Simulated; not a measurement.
# (AlAs)2(MgSe)2 [001] superlattice, started as zinc blende: phonon inputs changed

Aim: a phonon run on (AlAs)2(MgSe)2 [001] superlattice, started as zinc blende at the usual settings, then tests of other inputs against it.

Program: an electronic-structure code. Level of theory: DFT LDA, scalar-relativistic, plane waves, PAW. Results are calculated unless marked as measured.

The structure was built from a prototype and need not be the compound's stable phase.

## 1. Starting point

It takes space group Pmm2 (No. 25, orthorhombic). Conventional cell: a = 4.021 Å, b = 4.087 Å, c = 11.629 Å, α = 90.00°, β = 90.00°, γ = 90.00°. Nearest to Al lie 2 As at 2.40 Å and 2 Se at 2.50 Å. Nearest to Al lie 4 As at 2.40 to 2.50 Å. Nearest to As lie 4 Al at 2.40 to 2.50 Å. Nearest to As lie 2 Al at 2.40 Å and 2 Mg at 2.52 Å. Nearest to Mg lie 2 As at 2.52 Å and 2 Se at 2.59 Å. Nearest to Mg lie 4 Se at 2.48 to 2.58 Å. Farther neighbours and most contacts between anions are not listed.

## 2. Modes at Γ

The cell comes from relaxations at this level that are not shown. The zone centre is the only wavevector solved here; it holds the modes that light can see, as far as symmetry allows. The response to a homogeneous field gives the Born charges and the dielectric tensor, and its change with displacement the Raman tensors.

input.yaml reads:

```yaml
crystal:
  lattice:
    - [2.8435487161, 2.8435487161, 0.0]
    - [-2.8900090882, 2.8900090882, 0.0]
    - [0.0, 0.0, 11.6294970999]
  atoms:
    - { symbol: Al, position: [0.0, 0.0, 0.0118009447] }
    - { symbol: Al, position: [0.5, 0.5, 0.2486696233] }
    - { symbol: As, position: [0.5, 0.0, 0.1245633128] }
    - { symbol: As, position: [0.0, 0.5, 0.3609339904] }
    - { symbol: Mg, position: [0.0, 0.0, 0.4879186837] }
    - { symbol: Mg, position: [0.5, 0.5, 0.749348789] }
    - { symbol: Se, position: [0.5, 0.0, 0.6280858711] }
    - { symbol: Se, position: [0.0, 0.5, 0.888678785] }
kpoints:
  mp_grid: { grid: [8, 8, 4] }
hamiltonian:
  xc: lda
scf:
  occupations: { method: fixed }
output:
  eigenvalues: true
phonons:
  method: dfpt
  dielectric: true
  rigid_motions: translations
  raman: true
```

On the command line:

```
> dft run input.yaml --threads 4 --pin off --max-ram 14336MiB --backend cpu --events-out ev --progress --plain --runs-dir out
```

Numbers of over 12 decimals in the logs are rounded to 6 here.

Log:

```text
Engine: dft, x86_64-unknown-linux-gnu
Pseudopotentials: kind: paw
Pseudopotential: Al, paw, valence charge 3, recommended cutoff 420 eV (normal), Al.paw
Pseudopotential: As, paw, valence charge 15, recommended cutoff 420 eV (normal), As.paw
Pseudopotential: Mg, paw, valence charge 10, recommended cutoff 420 eV (normal), Mg.paw
Pseudopotential: Se, paw, valence charge 16, recommended cutoff 420 eV (normal), Se.paw
Functional definition: SPW92
  exchange = slater_x
  correlation = pw_c
Crystal: 8 atoms, lattice volume = 191.140 Å³
Basis set: ecut = 420 eV, 3751 PW (Γ), exchange–correlation on 54×60×160 points (8 copies of the dense FFT grid, shifted against one another)
Bands: 53, of which v1, the nominal top of the filled ones, is band 44 counted from 1 (43 counted from 0)
Symmetry: 4 space group operations
k-points: 132 of 256 (irreducible under 1 space group operation, time reversal used)
Non-local potential: Al, projectors of the file, l = 0: 2, l = 1: 2, l = 2: 1
Non-local potential: As, projectors of the file, l = 0: 2, l = 1: 2, l = 2: 3, l = 3: 1
Non-local potential: Mg, projectors of the file, l = 0: 3, l = 1: 2, l = 2: 1
Non-local potential: Se, projectors of the file, l = 0: 2, l = 1: 2, l = 2: 3, l = 3: 1
PAW form: soft (Blöchl's): semilocal exchange-correlation on the pseudo side does not see the compensation charge
PAW frozen core: Al, regenerated for the run's functional, and the local potential with it (the file was generated under x = pbe(κ = 0.804, μ = 0.219515), c = pbe(β = 0.066725))
PAW frozen core: As, regenerated for the run's functional, and the local potential with it (the file was generated under x = pbe(κ = 0.804, μ = 0.219515), c = pbe(β = 0.066725))
PAW frozen core: Mg, regenerated for the run's functional, and the local potential with it (the file was generated under x = pbe(κ = 0.804, μ = 0.219515), c = pbe(β = 0.066725))
PAW frozen core: Se, regenerated for the run's functional, and the local potential with it (the file was generated under x = pbe(κ = 0.804, μ = 0.219515), c = pbe(β = 0.066725))
PAW one-centre angular grid: Al, 110 points (default); XC on 64 Gauss nodes
PAW one-centre angular grid: As, 590 points (default); XC on 64 Gauss nodes
PAW one-centre angular grid: Mg, 110 points (default); XC on 64 Gauss nodes
PAW one-centre angular grid: Se, 590 points (default); XC on 64 Gauss nodes
Initial density: superposition of atomic densities (neutral atoms: chi_scale 0, normalization atom), corrected by the library's trained network
Initial wavefunctions: pseudopotential atomic-orbital guess
Functional: x = slater, c = lda
SCF iter   1: F=—  HF=-25148.930675 eV  |F-HF|=—  |Δ(HF+E_count)|=         —  Δρ=4.98e-3  dr2=3.47e-2  ethr=1.77e-3  ⟨swp⟩=4.8  Hψ=21651  notcnv=0  defer=880
preconditioner: auto → Resta (q_TF=auto, 2.397 Å⁻¹)  ε∞=3.9  [insulator: Δε(μ)=0.615 eV  Ē_g=8.979 eV  n_scr=48 (ndim 8)  ℏωp=15.2 eV  f_vac=0.039  ε∞_Penn≈3.9]
SCF iter   2: F=—  HF=-25148.919652 eV  |F-HF|=—  |Δ(HF+E_count)|=   1.10e-2  Δρ=2.39e-3  dr2=6.61e-3  ethr=3.94e-5  ⟨swp⟩=2.3  Hψ=14170  notcnv=0  defer=924
SCF iter   3: F=—  HF=-25148.918279 eV  |F-HF|=—  |Δ(HF+E_count)|=   1.37e-3  Δρ=7.03e-4  dr2=8.63e-4  ethr=7.51e-6  ⟨swp⟩=2.0  Hψ=12509  notcnv=0  defer=924
SCF iter   4: F=—  HF=-25148.918196 eV  |F-HF|=—  |Δ(HF+E_count)|=   8.26e-5  Δρ=1.30e-4  dr2=5.07e-5  ethr=9.81e-7  ⟨swp⟩=2.0  Hψ=10193  notcnv=0  defer=923
SCF iter   5: F=—  HF=-25148.918172 eV  |F-HF|=—  |Δ(HF+E_count)|=   2.42e-5  Δρ=4.95e-5  dr2=4.97e-6  ethr=5.77e-8  ⟨swp⟩=2.0  Hψ=12113  notcnv=0  defer=627
SCF iter   6: F=—  HF=-25148.918175 eV  |F-HF|=—  |Δ(HF+E_count)|=   3.07e-6  Δρ=1.61e-5  dr2=7.06e-7  ethr=5.65e-9  ⟨swp⟩=2.0  Hψ=9975  notcnv=0  defer=469
SCF iter   7: F=—  HF=-25148.918175 eV  |F-HF|=—  |Δ(HF+E_count)|=   5.10e-8  Δρ=4.59e-6  dr2=6.20e-8  ethr=8.02e-10  ⟨swp⟩=2.2  Hψ=11708  notcnv=0  defer=470
SCF iter   8: F=—  HF=-25148.918175 eV  |F-HF|=—  |Δ(HF+E_count)|=   2.61e-9  Δρ=1.58e-6  dr2=7.40e-9  ethr=7.04e-11  ⟨swp⟩=2.0  Hψ=12113  notcnv=0  defer=470
SCF iter   9: F=—  HF=-25148.918175 eV  |F-HF|=—  |Δ(HF+E_count)|=   2.66e-9  Δρ=5.22e-7  dr2=5.54e-10  ethr=8.41e-12  ⟨swp⟩=2.4  Hψ=12189  notcnv=0  defer=470
SCF iter  10: F=—  HF=-25148.918175 eV  |F-HF|=—  |Δ(HF+E_count)|=  9.09e-11  Δρ=1.45e-7  dr2=6.81e-11  ethr=1.00e-12  ⟨swp⟩=15.3  Hψ=45852  notcnv=0
SCF iter  11: F=-25148.918175 eV  HF=-25148.918175 eV  |F-HF|=7.28e-12  |Δ(HF+E_count)|=  4.00e-11  Δρ=7.19e-8  dr2=1.57e-11  ethr=1.00e-12  ⟨swp⟩=6.0  Hψ=33156  notcnv=0
SCF 1 converged in 11 iterations: F = -25148.918175 eV  dr2 = 1.57e-11
  greatest PAW one-centre occupation: 1.000 electrons in one spin orbital (limit 2), on the Mg atom at site 4 (counted from 0), in its partial waves of l = 1
DFPT response loops at Γ: preconditioner auto → Resta (q_TF=auto, 2.397 Å⁻¹)  ε∞=11.1 (no band partly filled); β = 1.00, the filter's whole step (`scf.mixing.beta` (0.50) is not read by the response loops at its default; to damp them type it under 1.00, their step now; it binds the ground state too); Broyden in place of MSR1
── the response to a field inside a basis, on 20×20×8 k-points: an SCF that follows is theirs, and a resumed run solves both again ──
Bands: 45, of which v1, the nominal top of the filled ones, is band 44 counted from 1 (43 counted from 0)
k-points: 400
Initial density: handed on by an earlier stage of this run
Initial wavefunctions: pseudopotential atomic-orbital guess (no wavefunctions were taken with the density)
Eigensolver: Dense (400 Hₖ)
SCF iter   1: F=—  HF=-25148.709806 eV  |F-HF|=—  |Δ(HF+E_count)|=         —  Δρ=3.88e-4  dr2=1.66e-4  ethr=1.00e-1
preconditioner: auto → Resta (q_TF=auto, 2.397 Å⁻¹)  ε∞=5.4  [insulator: Δε(μ)=0.530 eV  Ē_g=7.231 eV  n_scr=48 (ndim 8)  ℏωp=15.2 eV  f_vac=0.034  ε∞_Penn≈5.4]
SCF iter   2: F=—  HF=-25148.709809 eV  |F-HF|=—  |Δ(HF+E_count)|=   2.87e-6  Δρ=2.22e-4  dr2=5.77e-5  ethr=1.88e-7
SCF iter   3: F=—  HF=-25148.709815 eV  |F-HF|=—  |Δ(HF+E_count)|=   6.59e-6  Δρ=3.01e-5  dr2=2.01e-6  ethr=6.55e-8
SCF iter   4: F=—  HF=-25148.709815 eV  |F-HF|=—  |Δ(HF+E_count)|=   6.25e-7  Δρ=1.22e-5  dr2=2.84e-7  ethr=2.29e-9
SCF iter   5: F=—  HF=-25148.709815 eV  |F-HF|=—  |Δ(HF+E_count)|=   6.87e-8  Δρ=3.18e-6  dr2=2.51e-8  ethr=3.22e-10
SCF iter   6: F=—  HF=-25148.709815 eV  |F-HF|=—  |Δ(HF+E_count)|=   4.51e-9  Δρ=1.05e-6  dr2=3.51e-9  ethr=2.85e-11
SCF iter   7: F=—  HF=-25148.709815 eV  |F-HF|=—  |Δ(HF+E_count)|=  3.20e-10  Δρ=3.91e-7  dr2=4.84e-10  ethr=3.99e-12
SCF iter   8: F=-25148.709815 eV  HF=-25148.709815 eV  |F-HF|=1.09e-11  |Δ(HF+E_count)|=  1.46e-11  Δρ=9.52e-8  dr2=2.76e-11  ethr=1.00e-12
SCF 1 converged in 8 iterations: F = -25148.709815 eV  dr2 = 2.76e-11
DFPT response loops at Γ: preconditioner auto → Resta (q_TF=auto, 2.397 Å⁻¹)  ε∞=10.6 (no band partly filled); β = 1.00, the filter's whole step (`scf.mixing.beta` (0.50) is not read by the response loops at its default; to damp them type it under 1.00, their step now; it binds the ground state too); Broyden in place of MSR1
DFPT response loops at Γ: mixed as the last ones told, above
WARN: field response: ε∞ stands inside a basis, on 20×20×8 points; the force constants stand on the 8×8×4 k-mesh, whose period is 9.91 times the interband length at k = (0.0000, 0.0000, 0.0000), direct gap 0.690 eV, under 14: take them and everything formed from them as unconverged, and compare with a denser kpoints.mp_grid
SCF converged after 11 iterations
Free energy (F): -25148.918175 eV
Harris-Foulkes:  -25148.918175 eV  (|F-HF|=7.28e-12)
Internal energy: -25148.918175 eV  (E = F + TS)
E sigma→0 (E₀):  -25148.918175 eV
Fermi energy:    6.399393 eV
--- Per-component energies (eV) ---
  E_band       = -2078.066623
  E_kinetic    = 649.289890
  E_local      = -13351.387055  (includes V_loc(G=0)·N_el)
  E_nonlocal   = -2295.929948
  E_hartree    = 6297.707125
  E_xc         = -503.784370
  E_vxc        = -492.863683  (∫ρ·V_xc dr)
  E_paw        = -8589.543694  (= ΣΔE_a)
  E_vpaw       = 817.411063  (= ΣTr[D̂ρ^β])
  E_aug_tail   = -0.001192  (compensation charges beyond the density's cutoff)
  E_ewald      = -7364.266508
  E_core_change = 8.997576  (= ΣΔE_core)
  E_smearing   = -0.000000  (= −TS)
  E_closure    = -0.000000  (closes the sum)
  Σ components = -25148.918175   (vs F -25148.918175, Δ=0.00e0)
--- Band table (eV; the first three rows and the last of 132) ---
  k-point 0: bands = [... 40 lower, 4.3903, 5.3168, 5.4643, 6.1950, 6.8854, 7.3780, 8.0200, 8.9225, ... 5 higher]
  k-point 1: bands = [... 40 lower, 4.5044, 4.9466, 5.4322, 6.1749, 7.0474, 7.6320, 8.0475, 8.6396, ... 5 higher]
  k-point 2: bands = [... 40 lower, 4.5120, 4.5839, 5.3970, 6.1546, 7.1399, 7.8789, 8.2019, 8.5854, ... 5 higher]
  k-point 131: bands = [... 40 lower, 3.3181, 3.4954, 4.1436, 4.3333, 8.0126, 8.1542, 8.5374, 8.8171, ... 5 higher]
--- Phonons (Γ-DFPT): 16 representative perturbations + reference, on 132 of 256 k-points (Σ response iterations 53) ---
  k mesh reduced under 1 symmetry operation, with k and −k counted as one. Each operation leaves every solved perturbation unchanged. A smaller set is not considered because the run solves the response to a homogeneous field
  ASR residual: 5.102e-5 → 0.000e0 eV/Å²; symmetrization residual: 1.065e-5 eV/Å²
  ASR residual per site (eV/Å²): 4.55e-6 3.00e-5 1.24e-5 1.44e-5 3.86e-5 5.10e-5 3.52e-5 5.02e-5
  Γ frequencies (cm⁻¹): 0.00 0.00 0.00 52.48 61.91 66.24 67.04 84.00 89.16 124.27 128.58 189.63 233.34 245.28 246.57 290.53 298.60 312.37 318.51 332.87 363.13 367.74 375.73 378.68
  ε∞ (high-frequency dielectric tensor):
        7.625138     0.013683     0.000000
        0.013683     7.625138    -0.000000
        0.000000    -0.000000     7.010285
  ε⁰ (static dielectric tensor: ions relaxed, cell fixed):
       10.639400    -0.300224     0.000000
       -0.300224    10.639400    -0.000000
        0.000000    -0.000000     9.578598
  ε⁰ − ε∞ (ionic part):
        3.014262    -0.313907     0.000000
       -0.313907     3.014262    -0.000000
        0.000000    -0.000000     2.568314
  softest optical mode at Γ: 52.48 cm⁻¹; the repairs (sum rule, projections) moved no ω² at Γ by more than (1.86 cm⁻¹)²
  Born effective charges Z* (e; rows j = field, columns β = displacement):
    site 0:
         2.58735   -0.07551    0.00000
        -0.07551    2.58735   -0.00000
         0.00000   -0.00000    1.77142
    site 1:
         2.34848   -0.01609   -0.00000
        -0.01609    2.34848   -0.00000
         0.00000   -0.00000    1.36783
    site 2:
        -2.03481   -0.05204    0.00000
        -0.05204   -2.03481    0.00000
         0.00000    0.00000   -1.37419
    site 3:
        -2.27398   -0.24426    0.00000
        -0.24426   -2.27398    0.00000
        -0.00000    0.00000   -1.91614
    site 4:
         1.70346   -0.07983    0.00000
        -0.07983    1.70346   -0.00000
        -0.00000    0.00000    2.35455
    site 5:
         1.79305    0.00087    0.00000
         0.00087    1.79305   -0.00000
         0.00000   -0.00000    2.55457
    site 6:
        -1.92908    0.02604    0.00000
         0.02604   -1.92908    0.00000
        -0.00000   -0.00000   -2.62848
    site 7:
        -2.19448    0.44081   -0.00000
         0.44081   -2.19448    0.00000
        -0.00000   -0.00000   -2.12956
  Z* charge neutrality: 2.357e-2 e pre-enforcement
  solved inside a basis spanned on kpoints, on 20×20×8 k-points transformed towards the longest dipole: ε∞ is read to err by 5.9e-2, Z* by 3.9e-2 e (field_mesh: kpoints solves on kpoints); Z* is corrected for what the basis lacks
  Raman tensors (in the event stream and the table raman_tensors.tsv): an entry may err by 5.6e0 Å², one of the second-order susceptibility by 1.2e1 pm/V (basis, points and sum rule); their sum over the sites missed zero by 1.796e-3 Å² ahead of its enforcement
  optical modes at Γ without the LO–TO term, one row a degenerate level:
      ω (cm⁻¹)  modes    IR ((D/Å)²/amu)  static Raman (Å⁴/amu)  depolarisation
         52.48      1             0.0429                 3.4347           0.750
         61.91      1             0.0636                47.6699           0.750
         66.24      1             0.0085                28.7332           0.750
         67.04      1             0.0250                11.3960           0.750
         84.00      1             0.0543                43.2650           0.750
         89.16      1             0.0472                11.3012           0.750
        124.27      1             0.0182                47.4550           0.516
        128.58      1             0.0305                19.1342           0.370
        189.63      1             0.0058                 5.2894           0.332
        233.34      1             2.2592                15.2787           0.750
        245.28      1             4.4613                 0.3687           0.750
        246.57      1             6.2783               100.5445           0.750
        290.53      1             4.8630                22.2226           0.750
        298.60      1            19.2308              1282.2464           0.141
        312.37      1             0.2017                99.5344           0.750
        318.51      1            11.0667               197.2220           0.750
        332.87      1             0.0862               535.5971           0.186
        363.13      1             2.5132                61.1785           0.750
        367.74      1             1.3886              5749.3885           0.028
        375.73      1             0.0349               499.3974           0.266
        378.68      1            11.5050                48.1745           0.750
  optical modes at Γ + LO–TO along q̂ = [1.0000, 0.0000, 0.0000]:
      ω (cm⁻¹)  modes    IR ((D/Å)²/amu)  static Raman (Å⁴/amu)  depolarisation
         52.69      1             0.0342                 3.1136           0.750
         62.17      1             0.0451                39.4642           0.750
         66.27      1             0.0073                28.2425           0.750
         67.15      1             0.0192                12.6096           0.750
         84.17      1             0.0408                39.2699           0.750
         89.31      1             0.0370                 9.7494           0.750
        124.27      1             0.0182                47.4550           0.516
        128.58      1             0.0305                19.1342           0.370
        189.63      1             0.0058                 5.2894           0.332
        234.58      1             1.4735                28.5134           0.750
        245.79      1             5.3325                42.1799           0.750
        257.07      1             2.3992                17.7355           0.750
        294.84      1             2.2934                 4.7824           0.750
        298.60      1            19.2308              1282.2464           0.141
        312.46      1             0.0310                71.2192           0.750
        331.13      1            15.2324               129.2113           0.750
        332.87      1             0.0862               535.5971           0.186
        364.98      1             0.6452                57.6644           0.750
        367.74      1             1.3886              5749.3885           0.028
        375.73      1             0.0349               499.3974           0.266
        395.95      1            15.7991               303.9910           0.750
  optical modes at Γ + LO–TO along q̂ = [0.0000, 1.0000, 0.0000]:
      ω (cm⁻¹)  modes    IR ((D/Å)²/amu)  static Raman (Å⁴/amu)  depolarisation
         52.69      1             0.0342                 3.1136           0.750
         62.17      1             0.0451                39.4642           0.750
         66.27      1             0.0073                28.2425           0.750
         67.15      1             0.0192                12.6096           0.750
         84.17      1             0.0408                39.2699           0.750
         89.31      1             0.0370                 9.7494           0.750
        124.27      1             0.0182                47.4550           0.516
        128.58      1             0.0305                19.1342           0.370
        189.63      1             0.0058                 5.2894           0.332
        234.58      1             1.4735                28.5134           0.750
        245.79      1             5.3325                42.1799           0.750
        257.07      1             2.3992                17.7355           0.750
        294.84      1             2.2934                 4.7824           0.750
        298.60      1            19.2308              1282.2464           0.141
        312.46      1             0.0310                71.2192           0.750
        331.13      1            15.2324               129.2113           0.750
        332.87      1             0.0862               535.5971           0.186
        364.98      1             0.6452                57.6644           0.750
        367.74      1             1.3886              5749.3885           0.028
        375.73      1             0.0349               499.3974           0.266
        395.95      1            15.7991               303.9910           0.750
  optical modes at Γ + LO–TO along q̂ = [0.0000, 0.0000, 1.0000]:
      ω (cm⁻¹)  modes    IR ((D/Å)²/amu)  static Raman (Å⁴/amu)  depolarisation
         52.48      1             0.0429                 3.4347           0.750
         61.91      1             0.0636                47.6699           0.750
         66.24      1             0.0085                28.7332           0.750
         67.04      1             0.0250                11.3960           0.750
         84.00      1             0.0543                43.2650           0.750
         89.16      1             0.0472                11.3012           0.750
        124.35      1             0.0083                52.7504           0.484
        128.71      1             0.0152                20.7053           0.512
        189.64      1             0.0023                 6.6305           0.312
        233.34      1             2.2592                15.2787           0.750
        245.28      1             4.4613                 0.3687           0.750
        246.57      1             6.2783               100.5445           0.750
        290.53      1             4.8630                22.2226           0.750
        312.37      1             0.2017                99.5344           0.750
        318.51      1            11.0667               197.2220           0.750
        332.28      1             0.6489              1147.8369           0.147
        342.03      1            12.5944              2026.9929           0.084
        363.13      1             2.5132                61.1785           0.750
        374.37      1             3.9991              2109.5713           0.041
        376.64      1             3.5269              2934.7189           0.076
        378.68      1            11.5050                48.1745           0.750
```

It took 52 min on 4 threads of Intel Xeon Platinum 8559C (Emerald Rapids), shared host; peak memory 8.9 GiB.

In the SCF lines HF is the Harris–Foulkes energy and dr2 the Hartree energy of the density residual, in eV; the loop may stop once dr2 is under the threshold and the program's other checks hold. Hψ counts applications of the Hamiltonian.

This step gave:

* gap on the k-mesh: 0.4860 eV
* volume per atom: 23.89 Å³
* sum-rule residual before enforcement: 5.10e-5 eV/Å²
* miss of the charge sum rule: 0.02357 e
* estimated error of the dielectric tensor: 0.05901
* estimated error of the Born charges: 0.03897 e
* point group: mm2
* highest optical mode at the zone centre (no LO-TO term): 378.7 cm⁻¹
* lowest optical zone-centre mode: 52.48 cm⁻¹
* mean high-frequency dielectric constant: 7.420
* largest Born charge (third of the trace): 2.315 e
* mean static dielectric constant: 10.29
* top of the zone-centre spectrum with the field: 395.9 cm⁻¹

(Part 1 of 2 ends here.)

[Logs are printed without paths, hosts, clocks, repeated set-up lines and the standing remarks that a program may print on its own settings, such as how far it seeks lower states.]

[Hosts, paths, dates, database ids (printed as entryN), source tags and the programs' standing remarks are cut or masked in the printed files.]
